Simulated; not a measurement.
**Cl on Mg(0001): change of the work function**

Wanted: Δφ(θ) for Cl/Mg(0001), starting from the fcc site.

Calculated with an electronic-structure code; plane-wave DFT, PBE, built-in PAW.

Most raw output is cut from this account.

### 1. Starting point

The cell holds 4 atoms: 4 Mg. Its edges and angles: a = 3.210 Å, b = 3.210 Å, c = 25.820 Å, α = 90.0°, β = 90.0°, γ = 60.0°. Vacuum lies along c.

### 2. The clean slab

The bare slab comes first, as the zero from which every change is counted. The two lowest layers are held at bulk places and the upper ones relax. The dipole correction removes the false field that a one-sided slab makes across the periodic vacuum, so each face gets a flat vacuum level of its own.

input.yaml reads:

```yaml
crystal:
  lattice:
    - [3.21, 0.0, 0.0]
    - [1.605, 2.7799415461, 0.0]
    - [0.0, 0.0, 25.81956]
  atoms:
    - { symbol: Mg, position: [0.6666666667, 0.6666666667, 0.3485729424] }
    - { symbol: Mg, position: [0.0, 0.0, 0.4495243141] }
    - { symbol: Mg, position: [0.6666666667, 0.6666666667, 0.5504756859] }
    - { symbol: Mg, position: [0.0, 0.0, 0.6514270576] }
kpoints:
  mp_grid: { grid: [11, 11, 1] }
hamiltonian:
  xc: pbe
scf:
  occupations: { method: fermi_dirac, width: 0.1 }
  convergence: { dr2_threshold: 1.0e-08 }
efield:
  axis: 3
  dipole_correction: true
  ramp_position: 0.97
  ramp_width: 0.06
relax:
  f_tol: 0.02
  max_steps: 60
  constraints: [{ sites: [0, 1] }]
output:
  write_potential: true
  write_density: true
  volumetric_format: npy
```

Started as:

```console
$ dft run input.yaml --threads 4 --pin off --max-ram 12288MiB --backend cpu --events-out ev --progress --plain --runs-dir out
```

It took 3.3 s on 4 threads of Arm Neoverse V2, shared host; peak memory 0.47 GiB.

The steps of the relaxation:

```
step  energy less that of the first step (eV)  largest force component (eV/Å)
   1                                   0.0000                          0.0404
   2                                  -0.0004                          0.0049
```

The run keeps the 6 symmetry operations that it works with, so distortions that break them were not tested.

The atoms that moved most (Å):

```
atom     dx     dy      dz  length
 Mg3  0.000  0.000  -0.022   0.022
 Mg4  0.000  0.000  -0.017   0.017
```

The relaxed structure:

```xyz
4
Lattice="3.2100 0.0000 0.0000 1.6050 2.7799 0.0000 0.0000 0.0000 25.8196" Properties=species:S:1:pos:R:3
Mg    3.2100    1.8533    9.0000
Mg    0.0000    0.0000   11.6065
Mg    3.2100    1.8533   14.1908
Mg    0.0000    0.0000   16.8024
```

Numbers from this step:

```yaml
energy_at_zero_smearing: -7694.5828 eV
work_function_upper_face: 3.740 eV
dipole_along_the_normal: 2.02e-5 e·Å
```

Running mean over 2.60652 Å of the planar mean; the ramp of the sawtooth is left out. Table of electron's electrostatic potential energy less the Fermi level by z:

```
z (Å)  electron's electrostatic potential energy less the Fermi level (eV)
    4                                                                 3.74
    5                                                                 3.72
    6                                                                 3.59
    7                                                                 2.56
    8                                                                -2.10
    9                                                                -4.00
   10                                                                -4.02
   11                                                                -4.01
   12                                                                -4.02
   13                                                                -4.11
   14                                                                -4.01
   15                                                                -3.99
   16                                                                -4.01
   17                                                                -3.90
   18                                                                -1.07
   19                                                                 2.94
   20                                                                 3.64
   21                                                                 3.73
   22                                                                 3.74
```

The relaxation took 2 steps and lowered the energy by 4.2e-4 eV; the largest force on the free atoms ends at 0.0049 eV/Å.

The work function of the upper face is 3.74 eV.

### 3. The covered slab, k-mesh 4×4×1, coverage 0.111 ML

System of this step: Cl/Mg(0001). The cell holds 37 atoms: 36 Mg and 1 Cl. Cell: a = 9.630 Å, b = 9.630 Å, c = 27.556 Å, α = 90.0°, β = 90.0°, γ = 60.0°. Vacuum lies along c.

The clean slab as it ended is repeated in the plane and the adsorbate is set on one face; the cell's size fixes the coverage, and the k-mesh shrinks with it to keep the sampling density about even. Adsorbate and upper layers relax, since the dipole depends on the height.

input.yaml reads:

```yaml
crystal:
  lattice:
    - [9.6299999999, 0.0, 0.0]
    - [4.815, 8.3398246384, 0.0]
    - [0.0, 0.0, 27.5560474471]
  atoms:
    - { symbol: Mg, position: [0.2222222222, 0.2222222222, 0.326607073] }
    - { symbol: Mg, position: [0.0, 0.0, 0.421196836] }
    - { symbol: Mg, position: [0.2222222222, 0.2222222222, 0.5149781918] }
    - { symbol: Mg, position: [0.0, 0.0, 0.6097518427] }
    - { symbol: Mg, position: [0.2222222222, 0.5555555556, 0.326607073] }
    - { symbol: Mg, position: [0.0, 0.3333333333, 0.421196836] }
    - { symbol: Mg, position: [0.2222222222, 0.5555555556, 0.5149781918] }
    - { symbol: Mg, position: [0.0, 0.3333333333, 0.6097518427] }
[... 25 atom lines left out ...]
    - { symbol: Mg, position: [0.6666666667, 0.6666666667, 0.421196836] }
    - { symbol: Mg, position: [0.8888888889, 0.8888888889, 0.5149781918] }
    - { symbol: Mg, position: [0.6666666667, 0.6666666667, 0.6097518427] }
    - { symbol: Cl, position: [0.1111111111, 0.1111111111, 0.673392927] }
kpoints:
  mp_grid: { grid: [4, 4, 1] }
hamiltonian:
  xc: pbe
scf:
  occupations: { method: fermi_dirac, width: 0.1 }
  convergence: { dr2_threshold: 1.0e-08 }
efield:
  axis: 3
  dipole_correction: true
  ramp_position: 0.97
  ramp_width: 0.06
relax:
  f_tol: 0.02
  max_steps: 60
  constraints:
    - { sites: [0, 1, 4, 5, 8, 9, 12, 13, 16, 17, 20, 21, 24, 25, 28, 29, 32, 33] }
output:
  bader: true
  write_potential: true
  write_density: true
  volumetric_format: npy
```

Elapsed: 3.7 min, on 4 threads; peak memory 7.8 GiB; 12 min of CPU time.

This run has no spin polarisation although its electron count is odd.

The steps of the relaxation:

```
step  energy less that of the first step (eV)  largest force component (eV/Å)
   1                                   0.0000                          0.2467
   2                                  -0.0444                          0.0545
   3                                  -0.0471                          0.0114
```

The run keeps the 6 symmetry operations that it works with, so distortions that break them were not tested.

The atoms that moved most (Å):

```
atom      dx      dy      dz  length
 Mg4  -0.056  -0.033   0.080   0.103
 Mg8   0.000   0.065   0.080   0.103
Mg16   0.056  -0.033   0.080   0.103
Mg27   0.007  -0.004   0.064   0.064
 Mg3  -0.007  -0.004   0.064   0.064
Mg11   0.000   0.009   0.064   0.064
Cl37   0.000   0.000   0.055   0.055
Mg32  -0.033   0.019  -0.024   0.045
```

The relaxed structure:

```
Mg Cl
1.0
     9.63000    0.00000    0.00000
     4.81500    8.33982    0.00000
     0.00000    0.00000   27.55605
Mg Cl
36 1
Direct
  0.22222 0.22222 0.32661
  0.00000 0.00000 0.42120
  0.22171 0.22171 0.51729
  0.99610 0.99610 0.61267
  0.22222 0.55556 0.32661
  0.00000 0.33333 0.42120
  0.22216 0.55559 0.51433
  0.99610 0.34113 0.61267
  0.22222 0.88889 0.32661
  0.00000 0.66667 0.42120
  0.22171 0.88991 0.51729
  0.00131 0.66601 0.61108
  0.55556 0.22222 0.32661
  0.33333 0.00000 0.42120
  0.55559 0.22216 0.51433
  0.34113 0.99610 0.61267
  0.55556 0.55556 0.32661
  0.33333 0.33333 0.42120
  0.55559 0.55559 0.51433
  0.33562 0.33562 0.60890
  0.55556 0.88889 0.32661
  0.33333 0.66667 0.42120
  0.55631 0.88851 0.51549
  0.33562 0.66209 0.60890
  0.88889 0.22222 0.32661
  0.66667 0.00000 0.42120
  0.88991 0.22171 0.51729
  0.66601 0.00131 0.61108
  0.88889 0.55556 0.32661
  0.66667 0.33333 0.42120
  0.88851 0.55631 0.51549
  0.66209 0.33562 0.60890
  0.88889 0.88889 0.32661
  0.66667 0.66667 0.42120
  0.88851 0.88851 0.51549
  0.66601 0.66601 0.61108
  0.11111 0.11111 0.67537
```

This step gave:

* energy at zero smearing: -70333.2690 eV
* work function, upper face: 3.916 eV
* work function, lower face: 3.766 eV
* dipole along the normal: -0.06643 e·Å
* step between the vacuum levels: 0.1497 eV

Running mean over 2.60652 Å of the planar mean; the ramp of the sawtooth is left out. Table of electron's electrostatic potential energy less the Fermi level by z:

z (Å), electron's electrostatic potential energy less the Fermi level (eV) and a bar from the least value:
```
        4       3.76 #############################
        5       3.75 #############################
        6       3.62 #############################
        7       2.58 #########################
        8      -2.11 ########
        9      -4.03 
       10      -4.04 
       11      -4.02 
       12      -4.01 #
       13      -4.02 
       14      -4.01 #
       15      -3.98 #
       16      -4.02 
       17      -4.15 
       18      -1.86 #########
       19       2.32 ########################
       20       3.49 ############################
       21       3.89 ##############################
       22       3.91 ##############################
       23       3.92 ##############################
       24       3.92 ##############################
```

The relaxation took 3 steps and lowered the energy by 0.047 eV; the largest force on the free atoms ends at 0.011 eV/Å.

The covered face has 3.92 eV, +0.18 eV against the clean one; the bare back face has moved by +0.03 eV, a measure of how thin the slab is.

### 4. Adsorbate added, k-mesh 6×6×1, coverage 0.25 ML

System of this step: Cl/Mg(0001). The cell holds 17 atoms: 16 Mg and 1 Cl. Its edges and angles: a = 6.420 Å, b = 6.420 Å, c = 27.556 Å, α = 90.0°, β = 90.0°, γ = 60.0°. Vacuum lies along c.

Another coverage, to see how the dipoles act on each other as their distance changes.

input.yaml reads:

```yaml
crystal:
  lattice:
    - [6.4199999999, 0.0, 0.0]
    - [3.21, 5.5598830922, 0.0]
    - [0.0, 0.0, 27.5560474471]
  atoms:
    - { symbol: Mg, position: [0.3333333333, 0.3333333333, 0.326607073] }
    - { symbol: Mg, position: [0.0, 0.0, 0.421196836] }
    - { symbol: Mg, position: [0.3333333333, 0.3333333333, 0.5149781918] }
    - { symbol: Mg, position: [0.0, 0.0, 0.6097518427] }
    - { symbol: Mg, position: [0.3333333333, 0.8333333333, 0.326607073] }
    - { symbol: Mg, position: [0.0, 0.5, 0.421196836] }
    - { symbol: Mg, position: [0.3333333333, 0.8333333333, 0.5149781918] }
    - { symbol: Mg, position: [0.0, 0.5, 0.6097518427] }
    - { symbol: Mg, position: [0.8333333333, 0.3333333333, 0.326607073] }
    - { symbol: Mg, position: [0.5, 0.0, 0.421196836] }
    - { symbol: Mg, position: [0.8333333333, 0.3333333333, 0.5149781918] }
    - { symbol: Mg, position: [0.5, 0.0, 0.6097518427] }
    - { symbol: Mg, position: [0.8333333333, 0.8333333333, 0.326607073] }
    - { symbol: Mg, position: [0.5, 0.5, 0.421196836] }
    - { symbol: Mg, position: [0.8333333333, 0.8333333333, 0.5149781918] }
    - { symbol: Mg, position: [0.5, 0.5, 0.6097518427] }
    - { symbol: Cl, position: [0.1666666667, 0.1666666667, 0.673392927] }
kpoints:
  mp_grid: { grid: [6, 6, 1] }
hamiltonian:
  xc: pbe
scf:
  occupations: { method: fermi_dirac, width: 0.1 }
  convergence: { dr2_threshold: 1.0e-08 }
efield:
  axis: 3
  dipole_correction: true
  ramp_position: 0.97
  ramp_width: 0.06
relax:
  f_tol: 0.02
  max_steps: 60
  constraints: [{ sites: [0, 1, 4, 5, 8, 9, 12, 13] }]
output:
  bader: true
  dos: { projected: true, e_range: [-8, 4] }
  write_potential: true
  write_density: true
  volumetric_format: npy
  elf: true
```

Wall time 71 s (4 threads); peak memory 2.4 GiB; 4.6 min of CPU time.

Relaxation path:

```
step  energy less that of the first step (eV)  largest force component (eV/Å)
   1                                   0.0000                          0.2641
   2                                  -0.0322                          0.1369
   3                                  -0.0404                          0.0295
   4                                  -0.0408                          0.0045
```

Forces are held to the 6 operations that the run works with; a distortion that breaks them can't arise in this run.

The atoms that moved most (Å):

```
atom      dx      dy      dz  length
Mg16   0.000   0.000  -0.119   0.119
 Mg8   0.000   0.052   0.052   0.074
Mg12   0.045  -0.026   0.052   0.074
 Mg4  -0.045  -0.026   0.052   0.074
Cl17   0.000   0.000   0.032   0.032
Mg11   0.017  -0.010   0.025   0.032
 Mg7   0.000   0.019   0.025   0.032
 Mg3  -0.017  -0.010   0.025   0.032
```

Final coordinates:

```xyz
17
Lattice="6.4200 0.0000 0.0000 3.2100 5.5599 0.0000 0.0000 0.0000 27.5560" Properties=species:S:1:pos:R:3
Mg    3.2100    1.8533    9.0000
Mg    0.0000    0.0000   11.6065
Mg    3.1935    1.8438   14.2162
Mg   -0.0450   -0.0260   16.8547
Mg    4.8150    4.6332    9.0000
Mg    1.6050    2.7799   11.6065
Mg    4.8150    4.6523   14.2162
Mg    1.6050    2.8319   16.8547
Mg    6.4200    1.8533    9.0000
Mg    3.2100    0.0000   11.6065
Mg    6.4365    1.8438   14.2162
Mg    3.2550   -0.0260   16.8547
Mg    8.0250    4.6332    9.0000
Mg    4.8150    2.7799   11.6065
Mg    8.0250    4.6332   14.1712
Mg    4.8150    2.7799   16.6837
Cl    1.6050    0.9266   18.5883
```

Numbers from this step:

| Property | Result |
| --- | --- |
| energy at zero smearing | -31860.3906 eV |
| work function, upper face | 4.094 eV |
| work function, lower face | 3.750 eV |
| dipole along the normal | -0.06784 e·Å |
| step between the vacuum levels | 0.3439 eV |

The density of states has structure finer than the step of the table below, so its rows give means over 0.25 eV, whole bins alone (the curve runs from -8 to 1.98 eV). Peaks (eV: height): -5.260: 40.1, -5.110: 20.7, -5.020: 23.4, -1.680: 15.1, -0.720: 32.1, 0.360: 36.8, 1.890: 19.1.

Table of density of states by energy, zero at the Fermi level; means over each step:

energy (eV), density of states (states/eV a cell) and a bar:
```
    -6.75        0.0 
    -6.50        1.2 ###
    -6.25        1.7 ####
    -6.00        2.2 ######
    -5.75        5.2 ##############
    -5.50        4.6 ############
    -5.25       11.0 #############################
    -5.00       11.3 ##############################
    -4.75        5.5 ###############
    -4.50        3.1 ########
    -4.25        1.9 #####
    -4.00        7.4 ####################
    -3.75        4.8 #############
    -3.50        3.8 ##########
    -3.25        3.8 ##########
    -3.00        7.6 ####################
    -2.75        5.1 #############
    -2.50        4.9 #############
    -2.25        4.9 #############
    -2.00        6.0 ################
    -1.75        8.5 #######################
    -1.50        7.0 ###################
    -1.25        3.8 ##########
    -1.00        7.5 ####################
    -0.75       10.5 ############################
    -0.50        6.1 ################
    -0.25        8.5 #######################
     0.00        7.1 ###################
     0.25       10.1 ###########################
     0.50        4.6 ############
     0.75        7.3 ###################
     1.00       10.2 ###########################
     1.25        8.2 ######################
     1.50        8.3 ######################
     1.75        9.4 #########################
```

Projected DOS per atom over height of the atomic layer and energy from the Fermi level. Layers: Mg4 Mg4 Mg4 Mg4 Cl from below.

Ten even steps from '0' (0.0 states/eV) to '9' (7.1 states/eV), each cell a mean:
```
00000
00000
00000
00000
00000
00000
00000
00000
00000
00000
00000
00000
00000
00000
00001
00009
00002
00000
00000
00000
00000
00000
```
Columns: height of the atomic layer (Å) from 9 to 18.6 (not evenly spaced); rows upwards: energy from the Fermi level (eV) from -7.96 to 1.95.

Valence density in the ca plane at fractional y = 0.000, with atoms of Mg within 0.2 Å of it. It is the smooth field of the valence electrons, not physical close to the nuclei.

Values in e/Å³, 9 rows by 16 columns, each cell a mean:
```
 0  2  4  0  0  0  0  7  0  0  0  0  0  0  0  0
 0  0  0  0  0  0  0  0  0  0  0  0  0  0  0  0
 0  0  0  0  0  0  0  0  0  0  0  0  0  0  0  0
 0  1  2  0  0  0  0  3  0  0  0  0  0  0  0  0
 0  4 10  0  0  0  1 13  0  0  0  0  0  0  0  0
 0  0  1  0  0  0  0  0  0  0  0  0  0  0  0  0
 0  0  0  0  0  0  0  0  0  0  0  0  0  0  0  0
 0  0  0  0  0  0  0  0  0  0  0  0  0  0  0  0
 0  4  8  0  0  0  1 10  0  0  0  0  0  0  0  0
```
Columns run along c (16.0 Å, from fractional 0.35 to 0.93 of the cell), rows up along a (6.4 Å). Atoms in or near the plane, at fractional coordinates: Mg at (0.42, 0.00), Mg at (0.61, 0.00), Mg at (0.42, 0.50), Mg at (0.61, 0.51).

ELF in the ca plane at fractional y = 0.000, with atoms of Mg within 0.2 Å of it. It is the smooth field of the valence electrons, not physical close to the nuclei.

Ten even steps from '0' (0.00) to '9' (0.84), each cell a mean:
```
76314443157777775124341010000000000000000000
66411221266655665212320220000000000000000000
45542113565311355421124642000000000000000000
24566666654100134566789863100000000000000000
24566666654100134566788863100000000000000000
45542113565312355421124642000000000000000000
66411321266656665212320220000000000000000000
76314442157777775124341010000000000000000000
76314333157777775134341022110000000000000000
76412441157776776213420355542100000000000000
56531111466533466510003788864200000000000000
25664334565100146652125899985310000000000000
14566666664100136654226899986310000000000000
25664334565100146652125899985310000000000000
56531111466533466510003788864200000000000000
76412441157777776213420355542100000000000000
76314333157787775134341012110000000000000000
```
Columns run along c (16.0 Å, from fractional 0.35 to 0.93 of the cell), rows up along a (6.4 Å). Atoms in or near the plane, at fractional coordinates: Mg at (0.42, 0.00), Mg at (0.61, 0.00), Mg at (0.42, 0.50), Mg at (0.61, 0.51).

Electrostatic potential energy in the ca plane at fractional y = 0.000, with atoms of Mg within 0.2 Å of it. With pseudopotentials it is smooth inside the atoms' cores, unlike the true potential.

Ten even steps from '0' (-48 eV) to '9' (4 eV), each cell a mean:
```
99872004899999999840016899999999999999999999
99986457899999999874358899999999999999999999
99998888999888899988888999999999999999999999
89999999999878899999999999999999999999999999
89999999999878899999999999999999999999999999
99998888999888899988788999999999999999999999
99986447899999999874357899999999999999999999
99872004899999999840016899999999999999999999
99871003799999999840006899999999999999999999
99974125899999999863147899999999999999999999
99987678999988999987778999999999999999999999
89999889999888899998889988999999999999999999
89999999999877899999999888899999999999999999
89999889999888899998889988999999999999999999
99987778999988999987778999999999999999999999
99974125899999999862147899999999999999999999
99861003799999999840006899999999999999999999
```
Columns run along c (16.0 Å, from fractional 0.35 to 0.93 of the cell; values clipped at the 3rd and 97th percentile), rows up along a (6.4 Å). Atoms in or near the plane, at fractional coordinates: Mg at (0.42, 0.00), Mg at (0.61, 0.00), Mg at (0.42, 0.50), Mg at (0.61, 0.51).

The relaxation took 4 steps and lowered the energy by 0.041 eV; the largest force on the free atoms ends at 0.0045 eV/Å.

By hand: a sheet of dipoles makes a step −p/(ε₀A) in the electron's potential. With e/ε₀ = 180.95 V·Å, p = -0.06784 e·Å and A = 35.69 Å², that is −180.95 × (-0.06784) / 35.69 = +0.344 eV, and the two vacuum levels of the run differ by +0.344 eV.

The covered face has 4.09 eV, +0.35 eV against the clean one; the bare back face has moved by +0.01 eV, a measure of how thin the slab is.

(Part 1 of 3 ends here.)

[Logs are printed without paths, hosts, clocks, repeated set-up lines and the standing remarks that a program may print on its own settings, such as how far it seeks lower states.]

[Hosts, paths, dates, database ids (printed as entryN), source tags and the programs' standing remarks are cut or masked in the printed files.]

[Maps of the electrostatic potential energy from the program leave out the sawtooth potential of an applied field or a dipole correction, so their vacuum need not be flat; planar profiles and work functions include it.]

[The density of states shown here was stored with 400 of the rows of the run's finer table, so its peaks can read low, often by over a quarter, or be missed, and its means over a window can be off by a tenth or more.]
